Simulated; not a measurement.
## Zr2NF2 monolayer: the cell at rest

The cell holds 5 atoms: 1 N, 2 Zr and 2 F. Cell: a = 3.256 Å, b = 3.256 Å, c = 33.200 Å, α = 90.0°, β = 90.0°, γ = 120.0°. Vacuum lies along c.

```yaml
method: DFT PBEsol, scalar-relativistic, plane waves, PAW
program: unnamed code
settings_of_one_run: cutoff 420 eV, 12×12×1 k-mesh, Methfessel-Paxton occupations, smearing width 0.15 eV
cost: 4 runs, 48 s in all on 8 threads of Arm Neoverse V2, shared host (the runs of this entry)
notes: This run has no spin polarisation although its electron count is odd. Values taken over the cell’s volume include its vacuum. The program’s warnings: xc potential rough in thin density. The starting cell was built on a prototype and not taken from a measurement.
space_group_after_relaxation_within_0p01_a: P-3m1
lattice_constant_a: 3.256 Å
lattice_constant_b: 3.256 Å
area_per_atom: 1.84 Å²
```

The largest force component left is 0.011 meV/Å, within the tolerances set. The relaxation keeps the symmetry of its start, so it says nothing on stability against lower symmetry.

[Logs are printed without paths, hosts, clocks, repeated set-up lines and the standing remarks that a program may print on its own settings, such as how far it seeks lower states.]

[Hosts, paths, dates, database ids (printed as entryN), source tags and the programs' standing remarks are cut or masked in the printed files.]
